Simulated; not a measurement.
## What other settings do to the phonons of CaI2 monolayer (1T)

Which inputs matter for the phonons of CaI2 monolayer (1T), and which break the run?

Program: an electronic-structure code. Level of theory: DFT PBEsol, scalar-relativistic, plane waves, PAW. Results are calculated unless marked as measured.

This is a report of a sequence of runs, with most program output left out.

## Step 1: The starting structure

The cell holds 3 atoms: 1 Ca and 2 I. Its edges and angles: a = 4.435 Å, b = 4.435 Å, c = 30.400 Å, α = 90.0°, β = 90.0°, γ = 120.0°. Vacuum lies along c.

## Step 2: Modes at Γ

The cell comes from relaxations at this level that are not shown. The zone centre comes first: it holds the modes that light can see, as far as symmetry allows. The response to a homogeneous field gives the Born charges and the dielectric tensor, and its change with displacement the Raman tensors.

Input file input.yaml:

```yaml
crystal:
  lattice:
    - [4.434668612, 0.0, 0.0]
    - [-2.217334306, 3.8405356754, 0.0]
    - [0.0, 0.0, 30.4]
  atoms:
    - { symbol: Ca, position: [0.0, 0.0, 0.3289473684] }
    - { symbol: I, position: [0.3333333333, 0.6666666667, 0.3868428202] }
    - { symbol: I, position: [0.6666666667, 0.3333333333, 0.2710519166] }
  periodic: [true, true, false]
kpoints:
  mp_grid: { grid: [6, 6, 1] }
hamiltonian:
  xc: pbesol
scf:
  occupations: { method: fixed }
output:
  eigenvalues: true
phonons:
  method: dfpt
  dielectric: true
  raman: true
```

The run is started by

```sh
$ dft run input.yaml --threads 8 --pin off --max-ram 14336MiB --backend cpu --events-out ev --progress --plain --runs-dir out
```

Elapsed: 2.9 min, on 8 threads of Arm Neoverse V1, shared host; peak memory 2.8 GiB.

This step gave:

```
gap on the k-mesh                                       : 3.747 eV
sum-rule residual before enforcement                    : 4.51e-5 eV/Å²
miss of the charge sum rule                             : 6.65e-4 e
estimated error of the dielectric tensor                : 0.002990
estimated error of the Born charges                     : 0.01831 e
point group                                             : -3m
area per atom                                           : 5.677 Å²
highest optical mode at the zone centre (no LO-TO term) : 224.9 cm⁻¹
lowest optical zone-centre mode                         : 67.63 cm⁻¹
largest Born charge (third of the trace)                : 1.772 e
```

Without the LO-TO term. Patterns of degenerate modes are one choice out of their space. The modes at Γ (shares of kinetic energy by element, %):

```tsv
mode	frequency (cm⁻¹)	symmetry	Ca %	I %
1	0.0	acoustic	14	86
2	0.0	acoustic	14	86
3	0.0	acoustic	14	86
4	67.6	Eg	0	100
5	67.6	Eg	0	100
6	88.2	A1g	0	100
7	156.9	Eu	86	14
8	156.9	Eu	86	14
9	224.9	A2u	86	14
```

Displacements in mode 5 (67.6 cm⁻¹), the largest set to 1:
```
Ca1  0.00  0.00  0.00
I2   0.54  1.00  0.00
I3  -0.54 -1.00  0.00
```

Displacements in mode 9 (224.9 cm⁻¹), the largest set to 1:
```
Ca1  0.00  0.00  1.00
I2   0.00  0.00 -0.16
I3   0.00  0.00 -0.16
```

Before it was imposed, the acoustic sum rule was missed by 4.5e-5 eV/Å² and the charge sum rule by 6.7e-4 e. Small misses are needed for a sound result but don't prove that mesh and cutoff are converged. The lowest optical mode is real, 67.6 cm⁻¹.

## Step 3: Response at finite wavevector

Stability and thermal properties need the whole zone. Linear response on a 3×3×1 q mesh gives force constants as far as a supercell of that size would, and the tensors from the zone-centre run are typed in so that the long-range dipole term is interpolated apart.

input.yaml, the sections that differ from step 2:

```yaml
phonons:
  method: dfpt
  qmesh: [3, 3, 1]
  temperatures: { t_max: 1000, t_step: 50 }
  qpath:
    path:
      - [0.0, 0.0, 0.0]
      - [0.5, 0.0, 0.0]
      - [0.33333333, 0.33333333, 0.0]
      - [0.0, 0.0, 0.0]
    npoints: 10
  isolated: true
  non_analytic_term:
    high_frequency_dielectric_tensor: [[1.6724, 0.0, 0.0], [0.0, 1.6724, 0.0], [0.0, 0.0, 1.1687]]
    born_effective_charges:
      - { species: Ca, tensor: [[2.444, 0.0, 0.0], [0.0, 2.444, 0.0], [0.0, 0.0, 0.4288]] }
      - { species: I, tensor: [[-1.222, 0.0, 0.0], [0.0, -1.222, 0.0], [0.0, 0.0, -0.2144]] }
      - { species: I, tensor: [[-1.222, 0.0, 0.0], [0.0, -1.222, 0.0], [0.0, 0.0, -0.2144]] }
    source: "zone-centre run at this cell"
# crystal, kpoints, hamiltonian, scf, output: as in step 2
```

Run time: 90 s. Hardware: 8 threads; peak memory 2 GiB; 11 min of CPU time.

Numbers from this step:

| Property | Result |
| --- | --- |
| sum-rule residual before enforcement | 6.41e-5 eV/Å² |
| lowest frequency on the path | -1.087 cm⁻¹ |
| highest frequency on the path or at a solved wavevector | 224.9 cm⁻¹ |
| lowest mode on the q mesh (acoustic modes at Γ apart) | 26.38 cm⁻¹ |

Frequencies (cm⁻¹) solved at each irreducible wavevector; negative means imaginary. Frequencies by wavevector, by row:

```tsv
q in reciprocal lattice units	star	mode 1	mode 2	mode 3	mode 4	mode 5	mode 6	mode 7	mode 8	mode 9
0 0 0	1	0	0	0	67.6	67.6	88.2	156.9	156.9	224.9
0 0.3333 0	6	26.4	37.5	57.7	66.9	79.2	86.2	157.7	166.6	210.5
0.3333 0.3333 0	2	36.4	62.6	62.6	72	72	83.9	153.4	184.8	184.8
```

Symmetry leaves 3 wavevectors to solve. The lowest mode among them, the acoustic zeros apart, lies at q = (0, 0.333, 0) and is real, 26.4 cm⁻¹.

## Step 4: Test: Fermi-Dirac smearing 1 eV

The change under test: Fermi-Dirac smearing 1 eV. Smearing changes how the states near the Fermi level or the gap screen a displacement. Against the base run the input also has a 2×2×1 q mesh, no typed dielectric and Born tensors and a cap on SCF iterations.

input.yaml, the sections that differ from step 3:

```yaml
scf:
  occupations: { method: fermi_dirac, width: 1.0 }
  max_iter: 100
phonons:
  method: dfpt
  qmesh: [2, 2, 1]
  temperatures: { t_max: 1000, t_step: 50 }
  qpath:
    path:
      - [0.0, 0.0, 0.0]
      - [0.5, 0.0, 0.0]
      - [0.33333333, 0.33333333, 0.0]
      - [0.0, 0.0, 0.0]
    npoints: 10
# crystal, kpoints, hamiltonian, output: as in step 3
```

It took 4.7 s on 8 threads; peak memory 1.4 GiB.

Residual by cycle:

cycle, log10 residual and a bar from the least value:
```
        1       -0.3 ##############################
        2       -1.5 ###########################
        3       -2.0 #########################
        4       -3.4 ######################
        5       -4.7 ##################
        6       -5.8 ###############
        7       -7.4 ###########
        8       -8.8 #######
        9      -10.1 ###
       10      -11.2
```

The run ended with an error.

After 10 cycles the residual stands at 5.9e-12.

The program's message: “refused after 10 iterations: slab_electrons_in_vacuum = 2.70e-4 (threshold 1.00e-6); electrons that its smearing lays highest leave the slab for the vacuum on both its sides, from a quarter of the vec …”

The fault put into the input: a smearing of electronvolts.

## Step 5: Test: first element's mass doubled

The change under test: first element's mass doubled. Force constants stay, and frequencies scale with the masses. Against the base run the input also has a 2×2×1 q mesh and no typed dielectric and Born tensors.

input.yaml: that of step 4 with these lines changed.

```diff
@@ -15,4 +15,3 @@
 scf:
-  occupations: { method: fermi_dirac, width: 1.0 }
-  max_iter: 100
+  occupations: { method: fixed }
 output:
@@ -30 +29,2 @@
     npoints: 10
+  masses: [{ species: Ca, mass: 80.156 }]
```

Wall time 48 s (8 threads); peak memory 1.8 GiB.

Numbers from this step:

```
sum-rule residual before enforcement                    : 4.70e-5 eV/Å²
lowest frequency on the path                            : -1.872 cm⁻¹
highest frequency on the path or at a solved wavevector : 169.5 cm⁻¹
highest optical mode at the zone centre (no LO-TO term) : 169.5 cm⁻¹
lowest mode on the q mesh (acoustic modes at Γ apart)   : 33.36 cm⁻¹
```

Frequencies (cm⁻¹) solved at each irreducible wavevector; negative means imaginary. Frequencies by wavevector, by row:

```tsv
q in reciprocal lattice units	star	mode 1	mode 2	mode 3	mode 4	mode 5	mode 6	mode 7	mode 8	mode 9
0 0 0	1	0	0	0	67.6	67.6	88.2	118.2	118.2	169.5
0 -0.5 0	3	33.4	41.1	63.5	66.1	75.2	87.7	118.5	118.9	156.2
```

With first element's mass doubled the lowest optical mode at Γ goes from 67.6 to 67.6 cm⁻¹ and the highest from 224.9 to 169.5 cm⁻¹.

## Step 6: Test: a typed displacement of 0.03 Å

The change under test: a typed displacement of 0.03 Å. A short step drowns in force noise and a long one picks up anharmonic terms. Against the base run the input also has finite displacements, to which this key belongs, in place of linear response, in a 2×2×1 supercell and no typed dielectric and Born tensors.

input.yaml: that of step 5 with these lines changed.

```diff
@@ -19,4 +19,4 @@
 phonons:
-  method: dfpt
-  qmesh: [2, 2, 1]
+  method: fd
+  supercell: [2, 2, 1]
   temperatures: { t_max: 1000, t_step: 50 }
@@ -29,2 +29,2 @@
     npoints: 10
-  masses: [{ species: Ca, mass: 80.156 }]
+  amplitude: 0.03
```

Run time: 49 s. Hardware: 8 threads; peak memory 4 GiB.

This step gave:

- atoms in the supercell: 12
- sum-rule residual before enforcement: 3.90e-4 eV/Å²
- lowest frequency on the path: -1.988 cm⁻¹
- highest frequency on the path or at a solved wavevector: 225 cm⁻¹
- highest optical mode at the zone centre (no LO-TO term): 225 cm⁻¹
- lowest optical zone-centre mode: 67.69 cm⁻¹

Without the LO-TO term. Patterns of degenerate modes are one choice out of their space. Modes at Γ, with each element's share of the kinetic energy:

```tsv
mode	frequency (cm⁻¹)	symmetry	Ca %	I %
1	0.0	acoustic	14	86
2	0.0	acoustic	14	86
3	0.0	acoustic	14	86
4	67.7	Eg	0	100
5	67.7	Eg	0	100
6	88.2	A1g	0	100
7	157.1	Eu	86	14
8	157.1	Eu	86	14
9	225.0	A2u	86	14
```

With finite displacements and a typed displacement of 0.03 Å in place of linear response, the modes at Γ move by up to 0.2 cm⁻¹.

## Step 7: Results

| Property | Result |
| --- | --- |
| highest optical mode at the zone centre (no LO-TO term), base | 225 cm⁻¹ |
| lowest optical zone-centre mode, base | 67.6 cm⁻¹ |
| highest optical mode at the zone centre (no LO-TO term), first element's mass doubled | 169 cm⁻¹ |
| lowest optical zone-centre mode, first element's mass doubled | 67.6 cm⁻¹ |
| highest optical mode at the zone centre (no LO-TO term), a typed displacement of 0.03 Å | 225 cm⁻¹ |
| lowest optical zone-centre mode, a typed displacement of 0.03 Å | 67.7 cm⁻¹ |

In words: With Fermi-Dirac smearing 1 eV the run ended with an error: a smearing of electronvolts. With first element's mass doubled the lowest optical mode at Γ goes from 67.6 to 67.6 cm⁻¹ and the highest from 224.9 to 169.5 cm⁻¹. With finite displacements and a typed displacement of 0.03 Å in place of linear response, the modes at Γ move by up to 0.2 cm⁻¹. In a sheet or slab the interpolated bending branch near Γ is rough, since the rotational sum rule isn't imposed. Dielectric tensors refer to the cell with its vacuum. Spin-orbit coupling is left out, which can matter for the heavy elements here. The starting cell was built on a prototype and not taken from a measurement. These are harmonic frequencies at zero temperature: anharmonic shifts, linewidths and thermal expansion are left out.

[Logs are printed without paths, hosts, clocks, repeated set-up lines and the standing remarks that a program may print on its own settings, such as how far it seeks lower states.]

[Hosts, paths, dates, database ids (printed as entryN), source tags and the programs' standing remarks are cut or masked in the printed files.]
